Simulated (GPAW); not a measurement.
# Te K-edge XANES of zinc-blende (ZnTe)₁₋ₓ(CdTe)ₓ at x = 0.875, part 2 of 2

What does the Te K edge look like in zinc-blende (ZnTe)₁₋ₓ(CdTe)ₓ at x = 0.875?

GPAW 26.7.0; X-ray absorption from dipole matrix elements to empty bands, plane-wave PAW PBE.

So far. Step 3 (Ground state of the crystal): The mesh shows a gap of 0.76 eV. The excited electron is kept all the same, so that all members of the series, with or without a gap, are treated alike.

## Step 5: Spectrum with XCH, Te atom 2

The holes are 9.1 Å apart. In GPAW the data set carries the hole's charge, so charge=0 means a charged cell and charge=-1 a neutral one. The excited electron is kept in the cell, where it fills the lowest empty states and screens the hole. After the field has converged, empty bands are computed with the density fixed and the dipole matrix elements are summed.

The absorber has 1 Zn at 2.67 Å and 3 Cd at 2.82 Å (distorted tetrahedral).

Contents of xas.py:

```python
import numpy as np
from ase import Atoms
from ase.parallel import parprint, paropen
from gpaw import GPAW, PW, FermiDirac, Mixer, MixerDif, setup_paths
from gpaw.test import gen
setup_paths.insert(0, '.')
gen('Te', name='fch1s', xcname='PBE', corehole=(1, 0, 1), write_xml=True)
from gpaw.mpi import world
world.barrier()

atoms = Atoms('ZnTeCdTeCdTeCdTeCdTeCdTeCdTeCdTe',
    cell=[[0, 6.433875, 6.433875],
     [6.433875, 0, 6.433875],
     [6.433875, 6.433875, 0]],
    scaled_positions=[[0.0002098, 0.0000048, 0.9993618],
     [0.1198065, 0.1206534, 0.1186357],
     [0.0026216, 0.0027665, 0.4974435],
     [0.1216177, 0.1195913, 0.6402886],
     [0.0021022, 0.4994144, 0.0008495],
     [0.120472, 0.6407847, 0.1196984],
     [0.001827, 0.498458, 0.4988017],
     [0.1249968, 0.6262752, 0.6242393],
     [0.4983961, 0.0028034, 0.0007171],
     [0.641028, 0.1199841, 0.1196776],
     [0.5007656, 0.0000858, 0.4988153],
     [0.6260486, 0.1257623, 0.6242556],
     [0.499512, 0.4989771, 0.9997641],
     [0.6256812, 0.626078, 0.1228662],
     [0.4996587, 0.5005148, 0.4973952],
     [0.625572, 0.6240572, 0.6234072]],
    pbc=True)
atoms.calc = calc = GPAW(legacy_gpaw=True, mode=PW(400, force_complex_dtype=True), xc='PBE', setups={1: 'fch1s'},
    kpts={'size': (3, 3, 3), 'gamma': True}, occupations=FermiDirac(0.04),
    charge=-1, mixer=Mixer(0.1, 5, 50), maxiter=150,
    convergence={'density': 0.0001, 'eigenstates': 1e-6}, txt='scf.txt')
energy = atoms.get_potential_energy() + calc.get_reference_energy()
ef = calc.get_fermi_level()
out = dict(energy=energy, fermi=ef, forces=atoms.get_forces().tolist())
parprint(f'all-electron energy {energy:.4f} eV, Fermi level {ef:.4f} eV')
ev = np.array([[calc.get_eigenvalues(k, s) for k in range(len(calc.get_ibz_k_points()))] for s in range(calc.get_number_of_spins())])
out['homo'], out['lumo'], out['counts'] = ev[ev < ef].max(), ev[ev > ef].min(), sorted(set((ev < ef).sum((0, 2)).tolist()))
out['filled'] = (ev[:, 0] < ef).sum(1).tolist()

from ase.units import Ha
from gpaw.xas import dipole_matrix_elements
nb = int(calc.get_number_of_electrons() / 2) + 271
top, nb = nb, nb + 8 + nb // 12
nscf = calc.fixed_density(kpts={'size': (3, 3, 3), 'gamma': True}, nbands=nb,
    convergence={'bands': top, 'eigenstates': 5e-3}, maxiter=60, txt='nscf.txt')
cell = atoms.cell.array
ops = [cell.T @ U.T @ np.linalg.inv(cell.T) for U in nscf.wfs.kd.symmetry.op_scc]
filled = [72]  # bands filled in the ground state, by spin
E = np.arange(-6, 30, 0.1)
fwhm = np.interp(E, [4, 25], [9.89, 9.89])
Y, X, zero, highest = 0, 0, 1e9, 1e9
for spin in range(nscf.get_number_of_spins()):
    wfs = nscf.wfs
    mine = wfs.bd.get_slice()  # this rank's bands
    A = dipole_matrix_elements(wfs.setups[1])
    eps = np.zeros((wfs.kd.nibzkpts, nb))
    d = np.zeros((3, A.shape[1], wfs.kd.nibzkpts, nb), complex)
    for kpt in wfs.kpt_u:
        if kpt.s == spin and 1 in kpt.P_ani:
            eps[kpt.k, mine] = kpt.eps_n * Ha
            d[:, :, kpt.k, mine] = (kpt.weight * wfs.nspins / 2) ** 0.5 * np.inner(A, kpt.P_ani[1])
    world.sum(eps)
    world.sum(d)
    T = np.einsum('amkn,bmkn->abkn', d, d.conj()).real
    T = sum(np.einsum('ai,ijkn,bj->abkn', R, T, R) for R in ops) / len(ops)
    empty = np.ones_like(eps, bool) & (np.arange(nb) >= filled[spin])
    zero, highest = min(zero, eps[empty].min()), min(highest, eps[:, top - 1].min())
    lines = [(eps, T, empty)] if spin == 0 else lines + [(eps, T, empty)]
for eps, T, empty in lines:
    f = np.einsum('aakn->akn', T).reshape(3, -1)
    x = eps.ravel() - zero
    w = np.interp(x, E, fwhm) / 2.35482
    g = np.exp(-0.5 * ((E[:, None] - x) / w) ** 2) / (w * (2 * np.pi) ** 0.5)
    Y = Y + (f * empty.ravel()) @ g.T
    X = X + (f * ~empty.ravel()) @ g.T
out.update(E=E.round(2).tolist(), xas=Y.tolist(), xes=X.tolist(), zero=zero, valid=highest - zero, nk=len(eps), nb=nb)
for i in range(0, len(E), 10):
    parprint(f'{E[i]:7.2f}', *(f'{v:10.3e}' for v in Y[:, i]))
import json
with paropen('out.json', 'w') as f:
    json.dump(out, f)
```

Command:

```console
$ OMP_NUM_THREADS=1 mpirun -n 4 gpaw python xas.py
```

Numbers of over 12 decimals in the logs are rounded to 6 here.

Log:

```text
Input parameters:
  charge: -1
  convergence: {density: 0.0001,
                eigenstates: 1e-06}
  kpts: {gamma: True,
         size: (3, 3, 3)}
  maxiter: 150
  mixer: {backend: pulay,
          beta: 0.1,
          method: separate,
          nmaxold: 5,
          weight: 50}
  mode: {ecut: 400.0,
         force_complex_dtype: True,
         name: pw}
  occupations: {fixmagmom: False,
                name: fermi-dirac,
                width: 0.04}
  setups: {1: fch1s}
  xc: PBE

Initialize ...

[... PAW data sets ...]

Reference energy: -2560476.610089  # eV

Spin-paired calculation

[... convergence settings ...]
Symmetries present (total): 1
  [... symmetry matrices ...]

27 k-points: 3 x 3 x 3 Monkhorst-Pack grid
14 k-points in the irreducible part of the Brillouin zone
       k-points in crystal coordinates                weights
   0:     0.00000000    0.00000000    0.00000000          1/27
   1:     0.00000000    0.00000000    0.33333333          2/27
   2:     0.00000000    0.33333333   -0.33333333          2/27
   3:     0.00000000    0.33333333    0.00000000          2/27
   4:     0.00000000    0.33333333    0.33333333          2/27
   5:     0.33333333   -0.33333333   -0.33333333          2/27
   6:     0.33333333   -0.33333333    0.00000000          2/27
   7:     0.33333333   -0.33333333    0.33333333          2/27
   8:     0.33333333    0.00000000   -0.33333333          2/27
   9:     0.33333333    0.00000000    0.00000000          2/27
          ...
  13:     0.33333333    0.33333333    0.33333333          2/27

Wave functions: Plane wave expansion
  Cutoff energy: 400.000 eV
  Number of coefficients (min, max): 9653, 9721
  Pulay-stress correction: 0.000000 eV/Ang^3 (de/decut=0.000000)
  Using FFTW library
  Wavefunction extrapolation:
    Improved wavefunction reuse through dual PAW basis

Occupation numbers: Fermi-Dirac:
  width: 0.0400  # eV

Eigensolver
   Davidson(niter=2)

Densities:
  Coarse grid: 42*42*42 grid
  Fine grid: 84*84*84 grid
  Total Charge: 0.000000

Density mixing:
  Method: separate
  Backend: pulay
  Linear mixing parameter: 0.1
  old densities: 5
  Width of damping distribution: 1.1
  Damping of long wavelength oscillations: 50

[... Hamiltonian set-up ...]
Number of atoms: 16
Number of atomic orbitals: 104
Number of bands in calculation: 91
Number of valence electrons: 145
Bands to converge: occupied

... initialized

Initializing position-dependent things.

Density initialized from atomic densities
Creating initial wave functions:
  91 bands from LCAO basis set

                               Te
                     Te             Cd

                          Cd
                       Te
              Te
                             Te
                   CTe
         Cd             Cd

               Cd     Te
                          Zn
            Te   Cd

Atomic positions and initial magnetic moments

Positions:
   0 Zn     6.429800    6.431119    0.001381    ( 0.0000,  0.0000,  0.0000)
   1 Te     1.539556    1.534107    1.547089    ( 0.0000,  0.0000,  0.0000)
   2 Cd     3.218289    3.217356    0.034666    ( 0.0000,  0.0000,  0.0000)
   3 Te     4.888972    4.902010    1.551909    ( 0.0000,  0.0000,  0.0000)
   4 Cd     3.218635    0.018991    3.226695    ( 0.0000,  0.0000,  0.0000)
   5 Te     4.892853    1.545226    4.897830    ( 0.0000,  0.0000,  0.0000)
   6 Cd     6.416244    3.220982    3.218771    ( 0.0000,  0.0000,  0.0000)
[...]
13 Te     4.818613    4.816060    8.053662    ( 0.0000,  0.0000,  0.0000)
  14 Cd     6.420428    6.414920    6.434991    ( 0.0000,  0.0000,  0.0000)
  15 Te     8.026030    8.035776    8.039958    ( 0.0000,  0.0000,  0.0000)

Unit cell:
           periodic     x           y           z      points  spacing
  1. axis:    yes    0.000000    6.433875    6.433875    42     0.1769
  2. axis:    yes    6.433875    0.000000    6.433875    42     0.1769
  3. axis:    yes    6.433875    6.433875    0.000000    42     0.1769

  Lengths:   9.098873   9.098873   9.098873
  Angles:   60.000000  60.000000  60.000000

Effective grid spacing dv^(1/3) = 0.1930

iter:   1   -51.393902
iter:   2   -49.993803   -1.03  -1.27
iter:   3   -47.972292   -1.22  -1.33
iter:   4   -47.946927   -2.66  -1.58
iter:   5   -48.014035c  -2.65  -1.59
iter:   6   -47.904623   -2.49  -1.93
iter:   7   -47.897426   -3.82  -2.33
iter:   8   -47.897683c  -4.52  -2.72
iter:   9   -47.897285c  -4.74  -2.96
iter:  10   -47.897180c  -5.44  -3.29
iter:  11   -47.897171c  -6.01c -3.45
iter:  12   -47.897162c  -6.52c -3.55
iter:  13   -47.897160c  -6.31c -3.64
iter:  14   -47.897164c  -7.04c -3.99
iter:  15   -47.897147c  -6.98c -4.29c

Converged after 15 iterations.

Dipole moment: (-42.492186, -42.708593, -43.604492) |e|*Ang

Energy contributions relative to reference atoms: (reference = -2560476.610089)

Kinetic:       +181.099005
Potential:     -167.874058
External:        +0.000000
XC:             -63.453770
Entropy (-ST):   -0.012458
Local:           +2.337904
SIC:             +0.000000
--------------------------
Free energy:    -47.903377
Extrapolated:   -47.897147

Showing only first 2 kpts
 Kpt  Band  Eigenvalues  Occupancy
  0    70      3.76517    2.00000
  0    71      3.78471    2.00000
  0    72      4.31954    2.00000
  0    73      5.43581    1.96873

  1    70      3.57704    2.00000
  1    71      3.58353    2.00000
  1    72      5.19413    1.99992
[...]
Fermi level: 5.60151

No gap
No difference between direct/indirect transitions

Forces in eV/Ang:
  0 Zn   -0.44182   -0.44109   -0.44552
  1 Te   -0.07823   -0.08115   -0.08547
  2 Cd    0.44841    0.44546   -0.34954
  3 Te    0.02160    0.01565    0.06749
  4 Cd    0.44392   -0.35061    0.45006
  5 Te    0.02023    0.06970    0.02383
  6 Cd   -0.04638   -0.03640   -0.03214
[...]
13 Te   -0.01013   -0.01982   -0.03229
 14 Cd    0.03869    0.03772    0.03495
 15 Te    0.02427    0.02384    0.01610
Scalar-relativistic atomic PBE calculation for Te (Tellurium, Z=52)
Core hole in 1s state (1s occupation: 1.0)
750 radial gridpoints.
|------------------------------------------------|
|------------------------------------------------|
[... the atom generator's iteration count ...]

Energy contributions:
-------------------------
Kinetic:    +5837.300854
XC:          -157.825395
Potential: -11297.295547
-------------------------
Total:      -5617.820089

state      eigenvalue         ekin         rmax
-----------------------------------------------
1s^1.0 : -1186.592786  1496.476856        0.018
2s^2.0 :  -185.199412   318.833754        0.100
2p^6.0 :  -168.155525   303.034527        0.080
3s^2.0 :   -37.696878    93.121434        0.288
3p^6.0 :   -31.889897    86.890351        0.280
3d^10.0:   -22.675085    79.763418        0.232
4s^2.0 :    -6.895748    26.345077        0.685
4p^6.0 :    -5.034984    22.890747        0.716
4d^10.0:    -2.209861    16.808328        0.777
5s^2.0 :    -0.953543     4.579225        1.703
5p^4.0 :    -0.564984     3.113453        1.982
-----------------------------------------------
(units: Bohr and Hartree)

Generating PAW setup
Kinetic energy of the core from tauc = 5976.270195976879
Cutoffs:
rc(s)=2.230
rc(p)=2.260
rc(d)=2.340
rc(vbar)=2.160
rc(comp)=2.160
rc(nct)=2.340

Kinetic energy of the core states: 5815.688593
Charge: 1.0
Core electrons: 45.0
Valence electrons: 6.0
Pseudo-core charge: 1.294972
Shape function alpha=2.143
Pseudo-electron charge 8.213287
state    eigenvalue         norm
--------------------------------
5s(2) :    -0.953543     1.327979
*s    :     0.046457
5p(4) :    -0.564984     1.065589
*p    :     0.435016
*d    :     0.000000
--------------------------------

Diagonalizing with gridspacing h=0.050

state   all-electron     PAW
-------------------------------
5s:      -0.953543    -0.958612
5p:      -0.564984    -0.567648
*d:                   -0.148396
*f:                   -0.023744
-------------------------------
all-electron energy -2560524.5072 eV, Fermi level 5.6015 eV
[...]
27.00  1.219e-08  1.221e-08  1.219e-08
  28.00  1.211e-08  1.215e-08  1.212e-08
  29.00  1.190e-08  1.195e-08  1.191e-08
```

Wall time 4.6 min (4 MPI ranks of AMD EPYC 7R13 (Zen 3), shared host); peak memory 0.9 GiB; 19 min of CPU time.

The Te K spectrum, Te atom 2, excited-electron core hole (neutral cell) (energy from the bottom of the conduction band, which holds the excited electron; intensity scaled to a mean of 1 over the first 20 eV):

```csv
E (eV),intensity
-2.0,0.34
-1.4,0.41
-0.8,0.48
-0.2,0.55
0.4,0.62
1.0,0.70
1.6,0.77
2.2,0.84
2.8,0.90
3.4,0.96
4.0,1.01
4.6,1.04
5.2,1.07
5.8,1.09
6.4,1.10
7.0,1.11
7.6,1.10
8.2,1.10
8.8,1.09
9.4,1.07
10.0,1.06
10.6,1.04
11.2,1.03
11.8,1.02
12.4,1.01
13.0,1.01
13.6,1.01
14.2,1.01
14.8,1.01
15.4,1.01
16.0,1.02
16.6,1.02
17.2,1.03
17.8,1.03
18.4,1.04
19.0,1.04
19.6,1.04
20.2,1.04
20.8,1.04
21.4,1.04
22.0,1.04
22.6,1.04
23.2,1.04
23.8,1.04
24.4,1.04
25.0,1.04
25.6,1.04
26.2,1.05
26.8,1.05
27.4,1.05
28.0,1.04
28.6,1.03
29.2,1.02
29.8,1.00
```

Main maxima below 24 eV (height): 7.0 eV (1.11). A K edge sees empty p states on the absorber.

The energy difference (zero at 31914 eV) isn't read as a photon energy: for so heavy an absorber the terms left out (the hole's spin, the functional's error) amount to tens of eV or more.

## Step 6: Reference energy of the cell

The absorbing element, whose data set is made anew, changes for the next run, so it gets a reference energy of its own.

Contents of scf.py:

```python
import numpy as np
from ase import Atoms
from ase.parallel import parprint, paropen
from gpaw import GPAW, PW, FermiDirac, Mixer, MixerDif, setup_paths
from gpaw.test import gen
setup_paths.insert(0, '.')
gen('Zn', name='nch1s', xcname='PBE', corehole=(1, 0, 0), write_xml=True)
from gpaw.mpi import world
world.barrier()

atoms = Atoms('ZnTeCdTeCdTeCdTeCdTeCdTeCdTeCdTe',
    cell=[[0, 6.433875, 6.433875],
     [6.433875, 0, 6.433875],
     [6.433875, 6.433875, 0]],
    scaled_positions=[[0.0002098, 0.0000048, 0.9993618],
     [0.1198065, 0.1206534, 0.1186357],
     [0.0026216, 0.0027665, 0.4974435],
     [0.1216177, 0.1195913, 0.6402886],
     [0.0021022, 0.4994144, 0.0008495],
     [0.120472, 0.6407847, 0.1196984],
     [0.001827, 0.498458, 0.4988017],
     [0.1249968, 0.6262752, 0.6242393],
     [0.4983961, 0.0028034, 0.0007171],
     [0.641028, 0.1199841, 0.1196776],
     [0.5007656, 0.0000858, 0.4988153],
     [0.6260486, 0.1257623, 0.6242556],
     [0.499512, 0.4989771, 0.9997641],
     [0.6256812, 0.626078, 0.1228662],
     [0.4996587, 0.5005148, 0.4973952],
     [0.625572, 0.6240572, 0.6234072]],
    pbc=True)
atoms.calc = calc = GPAW(legacy_gpaw=True, mode=PW(400, force_complex_dtype=True), xc='PBE', setups={0: 'nch1s'},
    kpts={'size': (3, 3, 3), 'gamma': True}, occupations=FermiDirac(0.02),
    charge=0, mixer=Mixer(0.1, 5, 50), maxiter=150,
    convergence={'density': 0.0001, 'eigenstates': 1e-6}, txt='scf.txt')
energy = atoms.get_potential_energy() + calc.get_reference_energy()
ef = calc.get_fermi_level()
out = dict(energy=energy, fermi=ef, forces=atoms.get_forces().tolist())
parprint(f'all-electron energy {energy:.4f} eV, Fermi level {ef:.4f} eV')
ev = np.array([[calc.get_eigenvalues(k, s) for k in range(len(calc.get_ibz_k_points()))] for s in range(calc.get_number_of_spins())])
out['homo'], out['lumo'], out['counts'] = ev[ev < ef].max(), ev[ev > ef].min(), sorted(set((ev < ef).sum((0, 2)).tolist()))
out['filled'] = (ev[:, 0] < ef).sum(1).tolist()
import json
with paropen('out.json', 'w') as f:
    json.dump(out, f)
```

Command:

```console
$ OMP_NUM_THREADS=1 mpirun -n 4 gpaw python scf.py
```

Log:

```text
Input parameters:
  convergence: {density: 0.0001,
                eigenstates: 1e-06}
  kpts: {gamma: True,
         size: (3, 3, 3)}
  maxiter: 150
  mixer: {backend: pulay,
          beta: 0.1,
          method: separate,
          nmaxold: 5,
          weight: 50}
  mode: {ecut: 400.0,
         force_complex_dtype: True,
         name: pw}
  occupations: {fixmagmom: False,
                name: fermi-dirac,
[...]
*s    :     0.780349
4p(0) :    -0.041035     1.007410
*p    :     0.958965
3d(10):    -0.372700     0.153765
*d    :     0.627300
--------------------------------

Diagonalizing with gridspacing h=0.050

state   all-electron     PAW
-------------------------------
4s:      -0.219651    -0.219820
4p:      -0.041035    -0.041071
3d:      -0.372700    -0.373322
*f:                    0.071886
-------------------------------
all-electron energy -2592438.3597 eV, Fermi level 4.1731 eV
[key lines of the parts left out:]
Converged after 14 iterations.
Dipole moment: (-41.602916, -41.813607, -42.721023) |e|*Ang
Free energy:    -39.736477
Fermi level: 4.17312
```

Elapsed: 64 s, on 4 MPI ranks; peak memory 0.42 GiB; 4.2 min of CPU time.

Reference energy: -2592438.360 eV with the cores included.

## Step 7: Spectrum with XCH, Zn atom 1

The holes are 9.1 Å apart. The excited electron is kept in the cell, where it fills the lowest empty states and screens the hole. After the field has converged, empty bands are computed with the density fixed and the dipole matrix elements are summed.

The absorber has 4 Te at 2.67 Å (tetrahedral).

Edit xas.py of step 5 so:

```diff
@@ -6,3 +6,3 @@
 setup_paths.insert(0, '.')
-gen('Te', name='fch1s', xcname='PBE', corehole=(1, 0, 1), write_xml=True)
+gen('Zn', name='fch1s', xcname='PBE', corehole=(1, 0, 1), write_xml=True)
 from gpaw.mpi import world
@@ -31,3 +31,3 @@
     pbc=True)
-atoms.calc = calc = GPAW(legacy_gpaw=True, mode=PW(400, force_complex_dtype=True), xc='PBE', setups={1: 'fch1s'},
+atoms.calc = calc = GPAW(legacy_gpaw=True, mode=PW(400, force_complex_dtype=True), xc='PBE', setups={0: 'fch1s'},
     kpts={'size': (3, 3, 3), 'gamma': True}, occupations=FermiDirac(0.04),
@@ -53,3 +53,3 @@
 E = np.arange(-6, 30, 0.1)
-fwhm = np.interp(E, [4, 25], [9.89, 9.89])
+fwhm = np.interp(E, [4, 25], [1.67, 3.5])
 Y, X, zero, highest = 0, 0, 1e9, 1e9
@@ -58,3 +58,3 @@
     mine = wfs.bd.get_slice()  # this rank's bands
-    A = dipole_matrix_elements(wfs.setups[1])
+    A = dipole_matrix_elements(wfs.setups[0])
     eps = np.zeros((wfs.kd.nibzkpts, nb))
@@ -62,5 +62,5 @@
     for kpt in wfs.kpt_u:
-        if kpt.s == spin and 1 in kpt.P_ani:
+        if kpt.s == spin and 0 in kpt.P_ani:
             eps[kpt.k, mine] = kpt.eps_n * Ha
-            d[:, :, kpt.k, mine] = (kpt.weight * wfs.nspins / 2) ** 0.5 * np.inner(A, kpt.P_ani[1])
+            d[:, :, kpt.k, mine] = (kpt.weight * wfs.nspins / 2) ** 0.5 * np.inner(A, kpt.P_ani[0])
     world.sum(eps)
```

Command:

```console
$ OMP_NUM_THREADS=1 mpirun -n 4 gpaw python xas.py
```

Log:

```text
Input parameters:
  charge: -1
  convergence: {density: 0.0001,
                eigenstates: 1e-06}
  kpts: {gamma: True,
         size: (3, 3, 3)}
  maxiter: 150
  mixer: {backend: pulay,
          beta: 0.1,
          method: separate,
          nmaxold: 5,
          weight: 50}
  mode: {ecut: 400.0,
         force_complex_dtype: True,
         name: pw}
  occupations: {fixmagmom: False,
[...]
*d    :    -0.022506
--------------------------------

Diagonalizing with gridspacing h=0.050

state   all-electron     PAW
-------------------------------
4s:      -0.591866    -0.592148
4p:      -0.335189    -0.335391
3d:      -1.022506    -1.022962
*f:                   -0.019081
-------------------------------
all-electron energy -2582746.2112 eV, Fermi level 5.5010 eV
[...]
28.00  1.467e-07  1.467e-07  1.467e-07
  29.00  1.346e-07  1.346e-07  1.346e-07
[key lines of the parts left out:]
Converged after 15 iterations.
Dipole moment: (-41.599222, -41.814162, -42.738331) |e|*Ang
Free energy:    -46.370510
Fermi level: 5.50095
```

Run time: 4.6 min. Hardware: 4 MPI ranks; peak memory 0.89 GiB; 18 min of CPU time.

The Zn K spectrum, Zn atom 1, excited-electron core hole (neutral cell) (energy from the bottom of the conduction band, which holds the excited electron; intensity scaled to a mean of 1 over the first 20 eV):

```csv
E (eV),intensity
-2.0,0.00
-1.0,0.00
0.0,0.03
1.0,0.22
2.0,0.72
3.0,1.37
4.0,1.85
5.0,1.79
6.0,1.27
7.0,1.04
8.0,1.02
9.0,1.18
10.0,1.29
11.0,1.14
12.0,0.86
13.0,0.82
14.0,0.83
15.0,0.71
16.0,0.70
17.0,0.81
18.0,0.88
19.0,0.91
20.0,0.92
21.0,0.93
22.0,0.90
23.0,0.85
24.0,0.87
25.0,0.97
26.0,1.05
27.0,1.03
28.0,0.93
29.0,0.85
```

Main maxima below 29 eV (height): 4.4 eV (1.94), 10.0 eV (1.29), 13.6 eV (0.84), 20.8 eV (0.93) and 26.4 eV (1.05). 

The total-energy difference is 9692.15 eV. One term is added: -30.96 eV, since the hole is spin-paired here and a spin-polarised one costs that much less in the free atom (computed apart). The photon energy is then 9661.19 eV. The tabulated edge of the element is 9659 eV. The functional leaves an error of a few eV in such absolute values.

## Step 8: Summary of results

```json
{"absorber and edge": "Te K, atom 2 of the ground-state input (counted from 1)", "surroundings": "1 Zn at 2.67 Å and 3 Cd at 2.82 Å (distorted tetrahedral)", "highest intensity below 24 eV": "7.0 eV above the zero, height 1.11"}
```

What this shows: The Te K edge of atom 2, with 1 Zn at 2.67 Å and 3 Cd at 2.82 Å (distorted tetrahedral), has its highest intensity of the first 24 eV at 7.0 eV above the zero, 1.1 times the mean level of the first 20 eV (Gaussian full width 9.89 eV). The script folds with a Gaussian, whereas the core hole's own line is a Lorentzian, so the onset is too steep and the first peak too high.

[Banner, clock and machine lines of the logs are left out without a mark of their own.]

[Logs are printed without paths, hosts, clocks, repeated set-up lines and the standing remarks that a program may print on its own settings, such as how far it seeks lower states.]

[Hosts, paths, dates, database ids (printed as entryN), source tags and the programs' standing remarks are cut or masked in the printed files.]

[Lists of maxima count a maximum above −3 eV only where it reaches 4 % of the highest in the window and stands out from its surroundings by 2 % of it (1.5 % where it reaches 55 %); shoulders and weaker maxima are passed over, and of the rest the first, up to two pre-edge ones and the few strongest are named.]
